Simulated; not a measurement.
# Is Li2Mo in the C11b ordering a stable metal?

The plan: relax Li2Mo in the C11b ordering, check its phonons, and, if the lattice is stable, compute its Eliashberg function and ρ(T).

Program: an electronic-structure code. Level of theory: DFT PBEsol, scalar-relativistic, plane waves, PAW. Results are calculated unless marked as measured.

Most raw output is cut from this account.

The structure was built from a prototype and need not be the compound's stable phase.

### Step 1. Set-up

Symmetry: I4/mmm, No. 139, tetragonal system. The conventional cell has a = 3.384 Å, b = 3.384 Å, c = 10.153 Å, α = 90.00°, β = 90.00°, γ = 90.00°. Nearest to Mo lie 8 Li at 2.93 Å. Nearest to Li lie 4 Li at 2.93 Å and 4 Mo at 2.93 Å. Farther neighbours are not listed.

As a file:

```cif
data_structure
_symmetry_space_group_name_H-M 'P 1'
_symmetry_Int_Tables_number 1
_cell_length_a 3.3842
_cell_length_b 3.3842
_cell_length_c 5.6120
_cell_angle_alpha 72.452
_cell_angle_beta 72.452
_cell_angle_gamma 90.000
_cell_volume 58.14
loop_
_atom_site_label
_atom_site_type_symbol
_atom_site_fract_x
_atom_site_fract_y
_atom_site_fract_z
_atom_site_occupancy
Mo1 Mo 0.00000 0.00000 0.00000 1
Li2 Li 0.66667 0.66667 0.66667 1
Li3 Li 0.33333 0.33333 0.33333 1
```

### Step 2. Rough relaxation

The start is far from rest, so a relaxation with loose thresholds does the first part.

Input file input.yaml:

```yaml
crystal:
  lattice:
    - [3.38417, 0.0, 0.0]
    - [0.0, 3.38417, 0.0]
    - [1.69209, 1.69209, 5.07626]
  atoms:
    - { symbol: Mo, position: [0.0, 0.0, 0.0] }
    - { symbol: Li, position: [0.66666667, 0.66666667, 0.66666667] }
    - { symbol: Li, position: [0.33333333, 0.33333333, 0.33333333] }
kpoints:
  mp_grid: { grid: [6, 6, 6] }
hamiltonian:
  xc: pbesol
scf:
  occupations: { method: gaussian, width: 0.1 }
output:
  forces: true
  stress: true
  eigenvalues: true
relax:
  adjacent_minimum: "off"
  f_tol: 0.05
  max_steps: 80
  cell: { stress_tol: 0.5 }
```

The run is started by

```
$ dft run input.yaml --threads 4 --pin off --max-ram 8192MiB --backend cpu --events-out ev --progress --plain --runs-dir out
```

Wall time 5.6 s (4 threads of Intel Xeon 6975P-C (Granite Rapids), shared host); peak memory 0.39 GiB; 18 s of CPU time.

Step by step:

```csv
step,energy less that of the first step (eV),largest force component (eV/Å),pressure (GPa),volume (Å³)
1,0.0000,0.1440,-12.13,58.14
2,-0.5879,0.2578,-10.98,52.24
3,-1.1399,0.2257,-9.07,47.31
4,-1.5986,0.1150,-5.35,43.07
5,-1.9238,0.0190,0.13,39.80
6,-2.0781,0.0743,2.97,39.16
7,-2.1696,0.0459,2.50,40.13
8,-2.2380,0.0719,1.21,41.41
9,-2.3018,0.1482,2.16,42.06
10,-2.3658,0.0992,1.03,42.76
11,-2.3722,0.1318,0.79,43.59
12,-2.3786,0.0377,-1.22,44.15
13,-2.3804,0.0080,0.47,43.39
14,-2.3808,0.0003,0.01,43.61
15*,-2.4475,0.0026,1.77,43.61
16,-2.4804,0.0087,1.01,44.66
17,-2.4955,0.0093,0.21,45.92
18*,-2.4957,0.0093,0.21,45.92
```

Relaxation steps marked * repeat the geometry before them on a plane-wave basis chosen anew for their cell, so energy and pressure can jump there.

Forces are held to the 16 operations that the run works with; a distortion that breaks them can't arise in this run.

```csv
cell as run,before,after,change
a (Å),3.384,2.522,-25.5 %
b (Å),3.384,2.522,-25.5 %
c (Å),5.612,7.437,+32.5 %
α (°),72.45,80.24,+10.7 %
β (°),72.45,80.24,+10.7 %
volume (Å³/atom),19.38,15.31,-21.0 %
```

The atoms that moved most (Å, as changes of fractional coordinates times the final cell):

```csv
atom,dx,dy,dz,length
Li3,0.000,0.000,-0.097,0.097
Li2,0.000,0.000,0.097,0.097
```

Final coordinates:

```xyz
3
Lattice="2.5219 0.0000 0.0000 0.0000 2.5219 0.0000 1.2610 1.2610 7.2200" Properties=species:S:1:pos:R:3 pbc="T T T"
Mo    0.0000    0.0000    0.0000
Li    2.5219    2.5219    4.9101
Li    1.2610    1.2610    2.3098
```

This step gave:

```
pressure          : 0.2095 GPa
volume per atom   : 15.31 Å³
metallic on mesh  : yes
gap on the k-mesh : 0 eV
```

The largest force is now 0.0093 eV/Å and the largest stress component 0.50 GPa.

### Step 3. Relaxing cell and atoms

The structure is brought to rest under this functional.

input.yaml, the sections that differ from step 2:

```yaml
crystal:
  lattice:
    - [2.5219361669, 0.0, -1.242e-06]
    - [0.0, 2.5219361669, -1.242e-06]
    - [1.2609716392, 1.2609716392, 7.2199580647]
  atoms:
    - { symbol: Mo, position: [0.0, 0.0, 0.0] }
    - { symbol: Li, position: [0.6599627533, 0.6599627533, 0.6800744935] }
    - { symbol: Li, position: [0.3400372467, 0.3400372467, 0.3199255065] }
kpoints:
  mp_grid: { grid: [12, 12, 12] }
relax:
  adjacent_minimum: "off"
  f_tol: 0.005
  max_steps: 80
  cell: { stress_tol: 0.05 }
# hamiltonian, scf, output: as in step 2
```

Run time: 5.6 s. Hardware: 4 threads; peak memory 0.5 GiB.

Step by step:

```csv
step,energy less that of the first step (eV),largest force component (eV/Å),pressure (GPa),volume (Å³)
1,0.0000,0.0356,0.54,45.92
2,0.0050,0.1356,0.35,46.74
3,-0.0013,0.0088,0.17,46.30
4,-0.0013,0.0040,0.06,46.34
5,-0.0013,0.0003,0.00,46.38
6,-0.0014,0.0003,0.00,46.38
```

The log counts 1 steps on a newly chosen plane-wave basis, not all of them marked here; energy and pressure can jump at such steps. Relaxation step 2 was tried and not accepted.

```csv
"conventional cell, symmetrised",before,after,change
a (Å),2.522,2.530,+0.3 %
b (Å),2.522,2.530,+0.3 %
c (Å),14.440,14.487,+0.3 %
volume (Å³/atom),15.31,15.46,+1.0 %
```

The atoms that moved most (Å, as changes of fractional coordinates times the final cell):

```csv
atom,dx,dy,dz,length
Li2,0.000,0.000,0.017,0.017
Li3,0.000,0.000,-0.017,0.017
```

Final coordinates:

```cif
data_structure
_symmetry_space_group_name_H-M 'P 1'
_symmetry_Int_Tables_number 1
_cell_length_a 2.5304
_cell_length_b 2.5304
_cell_length_c 7.4614
_cell_angle_alpha 80.237
_cell_angle_beta 80.237
_cell_angle_gamma 90.000
_cell_volume 46.38
loop_
_atom_site_label
_atom_site_type_symbol
_atom_site_fract_x
_atom_site_fract_y
_atom_site_fract_z
_atom_site_occupancy
Mo1 Mo 0.00000 0.00000 0.00000 1
Li2 Li 0.65878 0.65878 0.68245 1
Li3 Li 0.34122 0.34122 0.31755 1
```

Numbers from this step:

```yaml
pressure: -0.004356 GPa
volume_per_atom: 15.46 Å³
```

The largest force is now 2.9e-4 eV/Å and the largest stress component 0.017 GPa.

### Step 4. Relaxing tightly for phonons

Residual forces and stress shift phonon frequencies, so the cell is relaxed again, with tight thresholds and the mesh and smearing of this input.

Input file input.yaml:

```yaml
crystal:
  lattice:
    - [2.5304439416, 0.0, -1.2462e-06]
    - [0.0, 2.5304439416, -1.2462e-06]
    - [1.2652255382, 1.2652255382, 7.2437220262]
  atoms:
    - { symbol: Mo, position: [0.0, 0.0, 0.0] }
    - { symbol: Li, position: [0.6587773667, 0.6587773667, 0.6824452667] }
    - { symbol: Li, position: [0.3412226333, 0.3412226333, 0.3175547333] }
kpoints:
  mp_grid: { grid: [12, 12, 12] }
hamiltonian:
  xc: pbesol
scf:
  occupations: { method: methfessel_paxton, width: 0.2 }
output:
  forces: true
  stress: true
  eigenvalues: true
relax:
  adjacent_minimum: "off"
  f_tol: 0.001
  max_steps: 60
  cell: { stress_tol: 0.01 }
```

The job ended after 4.5 s (4 threads; peak memory 0.49 GiB; 16 s of CPU time).

Little changed from the start: no atom moved by 0.005 Å and no cell edge by 0.1 %.

This step gave:

```yaml
pressure: -0.002235 GPa
```

The largest force is now 7.6e-5 eV/Å and the largest stress component 0.0029 GPa, small enough for phonons.

### Step 5. Lattice stability: q 2×2×2, k 6×6×6

Before any scattering is computed, the phonons show whether the structure is a minimum.

Input file input.yaml:

```yaml
crystal:
  lattice:
    - [2.5297668442, 0.0, -1.2459e-06]
    - [0.0, 2.5297668442, -1.2459e-06]
    - [1.2648869913, 1.2648869913, 7.2473228763]
  atoms:
    - { symbol: Mo, position: [0.0, 0.0, 0.0] }
    - { symbol: Li, position: [0.658867852, 0.658867852, 0.6822642961] }
    - { symbol: Li, position: [0.341132148, 0.341132148, 0.3177357039] }
kpoints:
  mp_grid: { grid: [6, 6, 6] }
hamiltonian:
  xc: pbesol
scf:
  occupations: { method: methfessel_paxton, width: 0.2 }
output:
  eigenvalues: true
phonons:
  method: dfpt
  qmesh: [2, 2, 2]
  temperatures: { t_max: 1000, t_step: 50 }
  qpath:
    path:
      - [[0.0, 0.0, 0.0], [0.5, 0.5, 0.5], [0.5, 0.5, 0.75], [0.5, 0.0, 0.5], [0.0, 0.0, 0.0], [0.0, 0.0, 0.5], [0.48476945, 0.0, 0.74238472]]
      - [[0.51523055, 0.0, 0.25761528], [0.0, 0.0, 0.0]]
      - [[0.5, 0.5, 0.5], [0.51523055, 0.48476945, 0.5]]
      - [[0.48476945, 0.48476945, 0.98476945], [0.0, 0.0, 0.5]]
    npoints: 10
```

Run time: 24 s. Hardware: 4 threads; peak memory 0.6 GiB; 87 s of CPU time.

This step gave:

- share of imaginary modes in the plain interpolation between solved wavevectors: 0.0139
- highest frequency, solved or plainly interpolated: 468.1 cm⁻¹

Solved on the 2×2×2 mesh alone; all other wavevectors are interpolated. Phonon branches along the path, in cm⁻¹:

```csv
point,branch 1,branch 2,branch 3,branch 4,branch 5,branch 6,branch 7,branch 8,branch 9
Γ,0,0,0,193,193,193,193,310,363
halfway,124,136,181,292,314,327,341,349,350
X,170,193,212,262,279,443,446,468,468
halfway,174,190,211,264,278,444,446,468,468
P,182,182,211,265,276,445,445,468,468
halfway,128,180,211,285,296,331,334,455,455
N,-22,111,125,178,208,304,314,452,453
halfway,-34,132,145,156,166,302,332,351,355
Γ,0,0,0,193,193,193,193,310,363
halfway,19,19,46,181,181,204,204,309,360
M,27,27,66,175,175,208,208,308,356
halfway,-25,130,144,151,173,298,333,347,348
S,-22,112,124,178,208,303,316,451,452
jump to S0,-22,112,124,178,208,303,316,451,452
halfway,-36,135,148,156,163,303,332,357,358
Γ,0,0,0,193,193,193,193,310,363
jump to X,170,193,212,262,279,443,446,468,468
halfway,170,193,212,262,279,443,446,468,468
R,170,192,212,262,279,443,446,467,468
jump to G,170,192,212,262,279,443,446,467,468
halfway,117,135,173,286,323,326,332,344,344
M,27,27,66,175,175,208,208,308,356
```

Lowest modes at the softest wavevector of the mesh. The modes at q = (0.000, 0.500, 0.500) (shares of kinetic energy by element, %) (negative means imaginary):

```csv
mode,frequency (cm⁻¹),Mo %,Li %
1,-21.5,100,0
2,110.7,0,100
3,124.9,0,100
4,178.0,100,0
5,208.3,99,1
6,304.5,0,100
```

Displacements in mode 1 (-21.5 cm⁻¹), the largest set to 1, in the home cell:
```
Mo1  1.00  0.00  0.00
Li2 -0.03  0.00  0.00
Li3 -0.03  0.00  0.00
```

Displacements in mode 6 (304.5 cm⁻¹), the largest set to 1, in the home cell:
```
Mo1  0.00  0.01  0.02
Li2  0.00 -0.08 -1.00
Li3  0.00 -0.08 -1.00
```

Among the solved wavevectors the lowest mode, translations apart, is -21.5 cm⁻¹, imaginary.

### Step 6. Lattice stability: q 3×3×3, k 9×9×9

An imaginary mode on so few k-points may come from the sampling, so the phonons are repeated with another q and k mesh.

input.yaml: that of step 5 with these lines changed.

```diff
@@ -10,3 +10,3 @@
 kpoints:
-  mp_grid: { grid: [6, 6, 6] }
+  mp_grid: { grid: [9, 9, 9] }
 hamiltonian:
@@ -19,3 +19,3 @@
   method: dfpt
-  qmesh: [2, 2, 2]
+  qmesh: [3, 3, 3]
   temperatures: { t_max: 1000, t_step: 50 }
```

Elapsed: 3.4 min, on 4 threads; peak memory 1.4 GiB; 13 min of CPU time.

Numbers from this step:

* share of imaginary modes in the plain interpolation between solved wavevectors: 0.1018
* highest frequency, solved or plainly interpolated: 463.8 cm⁻¹

Solved on the 3×3×3 mesh alone; all other wavevectors are interpolated. Phonon branches along the path, in cm⁻¹:

```csv
point,branch 1,branch 2,branch 3,branch 4,branch 5,branch 6,branch 7,branch 8,branch 9
Γ,0,0,0,188,188,191,191,310,360
halfway,-121,82,133,288,306,326,338,345,368
X,-38,152,155,279,291,442,450,450,454
halfway,-38,152,154,278,292,442,447,452,454
P,-38,153,153,277,293,444,444,453,453
halfway,-104,68,152,297,299,330,332,448,458
N,-213,103,112,122,152,312,321,451,463
halfway,-147,72,118,151,161,302,330,357,358
Γ,0,0,0,188,188,191,191,310,360
halfway,18,18,48,176,176,201,201,308,360
M,26,26,70,170,170,205,205,305,360
halfway,-143,72,114,148,166,303,318,355,359
S,-213,103,113,122,151,315,318,449,464
jump to S0,-213,103,113,122,151,315,318,449,464
halfway,-150,75,120,150,158,302,335,360,362
Γ,0,0,0,188,188,191,191,310,360
jump to X,-38,152,155,279,291,442,450,450,454
halfway,-38,152,155,279,291,441,450,450,454
R,-38,151,155,279,292,441,449,450,454
jump to G,-38,151,155,279,292,441,449,450,454
halfway,-126,30,132,291,291,334,337,349,362
M,26,26,70,170,170,205,205,305,360
```

Lowest modes at the softest wavevector of the mesh. The modes at q = (0.000, -0.333, 0.333) (shares of kinetic energy by element, %) (negative means imaginary):

```csv
mode,frequency (cm⁻¹),Mo %,Li %
1,-182.8,99,1
2,84.9,96,4
3,134.2,0,100
4,134.4,98,2
5,141.2,1,99
6,305.0,2,98
```

Displacements in mode 1 (-182.8 cm⁻¹), the largest set to 1, in the home cell (x, y, z of the real part, then of the imaginary part):
```
Mo1  1.00  0.00  0.00  0.00  0.00  0.00
Li2  0.12  0.00  0.00  0.21  0.00  0.00
Li3  0.12  0.00  0.00 -0.21  0.00  0.00
```

Displacements in mode 6 (305.0 cm⁻¹), the largest set to 1, in the home cell (x, y, z of the real part, then of the imaginary part):
```
Mo1  0.00 -0.05  0.00  0.00  0.00  0.00
Li2  0.00  0.01  0.87  0.00  0.02 -0.50
Li3  0.00  0.01  0.87  0.00 -0.02  0.50
```

The modes has structure finer than the step of the table below, so its rows give means over 25 cm⁻¹, whole bins alone (the curve runs from -222 to 488 cm⁻¹). Peaks (cm⁻¹: height): Li 175.0: 0.0145, 300.1: 0.0568, 358.1: 0.0314, 389.3: 0.0191, 447.4: 0.0333; Mo -119.6: 0.0112, 81.3: 0.0183, 148.3: 0.0365.

Phonopy on the run's constants, 21x21x9 mesh, Gaussian sigma 5.1 cm⁻¹. Table of modes by wavenumber; means over each step; values in 1/cm⁻¹/cell:

```csv
wavenumber (cm⁻¹),Li,Mo
-200,6.6e-6,0.00444
-175,2.5e-5,0.00527
-150,5.6e-5,0.00666
-125,9.4e-5,0.00815
-100,8.2e-5,0.00365
-75,7.7e-5,0.00277
-50,7.6e-5,0.00226
-25,6.9e-5,0.00225
0,2.0e-5,6.8e-4
25,1.7e-4,0.00374
50,8.2e-4,0.0123
75,7.5e-4,0.0178
100,5.0e-4,0.0123
125,0.00439,0.0107
150,0.00708,0.0235
175,0.0121,5.9e-4
200,0.00990,3.5e-4
225,0.0112,2.2e-4
250,0.00761,1.2e-4
275,0.0181,1.9e-4
300,0.0456,9.5e-4
325,0.0269,3.3e-4
350,0.0223,2.5e-4
375,0.0113,3.8e-5
400,0.0131,1.4e-5
425,0.0194,1.7e-5
450,0.0263,2.2e-5
475,0.00199,0
```

No LO-TO term; unit eigenvectors of the mass-weighted matrix. The modes at Γ (shares of kinetic energy by element, %):

```csv
mode,frequency (cm⁻¹),symmetry,Mo %,Li %
1,0.0,unnamed,87,13
2,0.0,unnamed,87,13
3,0.0,unnamed,87,13
4,187.9,Eg,0,100
5,187.9,Eg,0,100
6,191.2,Eu,13,87
7,191.2,Eu,13,87
8,309.8,A2u,13,87
9,359.7,A1g,0,100
```

Displacements in mode 5 (187.9 cm⁻¹), the largest set to 1:
```
Mo1  0.00  0.00  0.00
Li2 -1.00  0.10  0.00
Li3  1.00 -0.10  0.00
```

Displacements in mode 8 (309.8 cm⁻¹), the largest set to 1:
```
Mo1  0.00  0.00 -0.14
Li2  0.00  0.00  1.00
Li3  0.00  0.00  1.00
```

Among the solved wavevectors the lowest mode, translations apart, is -183 cm⁻¹, imaginary.

### Step 7. Phonons by linear response: Fermi–Dirac smearing of 0.3 eV

The phonons are repeated on the same meshes with a wide Fermi–Dirac smearing, to see whether the soft mode comes from sharp features of the Fermi surface.

input.yaml: that of step 6 with these lines changed.

```diff
@@ -14,3 +14,3 @@
 scf:
-  occupations: { method: methfessel_paxton, width: 0.2 }
+  occupations: { method: fermi_dirac, width: 0.3 }
 output:
```

The job ended after 3.7 min (4 threads; peak memory 1.4 GiB).

This step gave:

```yaml
share_of_imaginary_modes_in_the_plain_interpolation_between_solved_wavevectors: 0.0438
highest_frequency_solved_or_plainly_interpolated: 464.9 cm⁻¹
```

Solved on the 3×3×3 mesh alone; all other wavevectors are interpolated. The phonon branches at the labelled points (cm⁻¹):

```csv
point,branch 1,branch 2,branch 3,branch 4,branch 5,branch 6,branch 7,branch 8,branch 9
Γ,0,0,0,192,192,195,195,313,360
halfway,96,138,146,291,306,334,343,346,371
X,112,213,213,275,286,451,454,459,461
halfway,112,213,213,275,286,451,453,459,461
P,112,213,213,276,286,452,452,460,460
halfway,109,124,210,296,298,336,338,456,461
N,-121,106,123,132,210,313,320,456,464
halfway,-85,76,157,159,169,303,331,357,362
Γ,0,0,0,192,192,195,195,313,360
halfway,19,19,46,180,180,206,206,309,358
M,28,28,65,173,173,211,211,304,356
halfway,-82,72,153,153,176,302,323,353,362
S,-121,106,124,132,210,316,317,454,465
jump to S0,-121,106,124,132,210,316,317,454,465
halfway,-88,79,159,160,165,303,335,361,366
Γ,0,0,0,192,192,195,195,313,360
jump to X,112,213,213,275,286,451,454,459,461
halfway,112,213,213,275,286,451,454,459,461
R,112,213,213,276,287,450,453,458,461
jump to G,112,213,213,276,287,450,453,458,461
halfway,76,134,140,292,300,337,337,348,367
M,28,28,65,173,173,211,211,304,356
```

Lowest modes at the softest wavevector of the mesh. Modes at q = (0.000, -0.333, 0.000), with each element's share of the kinetic energy (negative means imaginary):

```csv
mode,frequency (cm⁻¹),Mo %,Li %
1,-104.8,96,4
2,93.4,96,4
3,141.5,3,97
4,152.0,1,99
5,186.2,98,2
6,302.5,4,96
```

Displacements in mode 1 (-104.8 cm⁻¹), the largest set to 1, in the home cell (x, y, z of the real part, then of the imaginary part):
```
Mo1  0.96  0.00  0.00  0.27  0.00  0.00
Li2  0.35  0.00  0.00 -0.37  0.00  0.00
Li3  0.38  0.00  0.00 -0.34  0.00  0.00
```

Displacements in mode 2 (93.4 cm⁻¹), the largest set to 1, in the home cell (x, y, z of the real part, then of the imaginary part):
```
Mo1  0.00  0.02  0.98  0.00  0.00  0.22
Li2  0.00 -0.10  0.31  0.00 -0.16 -0.39
Li3  0.00  0.17  0.36  0.00  0.09 -0.34
```

Among the solved wavevectors the lowest mode, translations apart, is -105 cm⁻¹, imaginary.

### Step 8. Outcome

| Quantity | Value |
| --- | --- |
| phonon run of the rows without a label of their own | PBEsol, q 3×3×3, k 9×9×9 |
| softest mode on the q mesh | -183 cm⁻¹ at q = (0, -0.333, 0.333) |
| highest frequency, solved or plainly interpolated | 464 cm⁻¹ |

**Reading.** The lattice is dynamically unstable at this level: a mode at q = (0, -0.333, 0.333) is imaginary, 183i cm⁻¹, so no harmonic coupling constant or resistivity is defined for this structure. These meshes are coarse, and single modes of a metal can move by tens of cm⁻¹ with the k mesh. The coarser mesh found an imaginary mode at another wavevector, which this mesh lacks. The structure was built by hand as an ordered model, and its stability against other phases was not tested.

[Logs are printed without paths, hosts, clocks, repeated set-up lines and the standing remarks that a program may print on its own settings, such as how far it seeks lower states.]

[Hosts, paths, dates, database ids (printed as entryN), source tags and the programs' standing remarks are cut or masked in the printed files.]
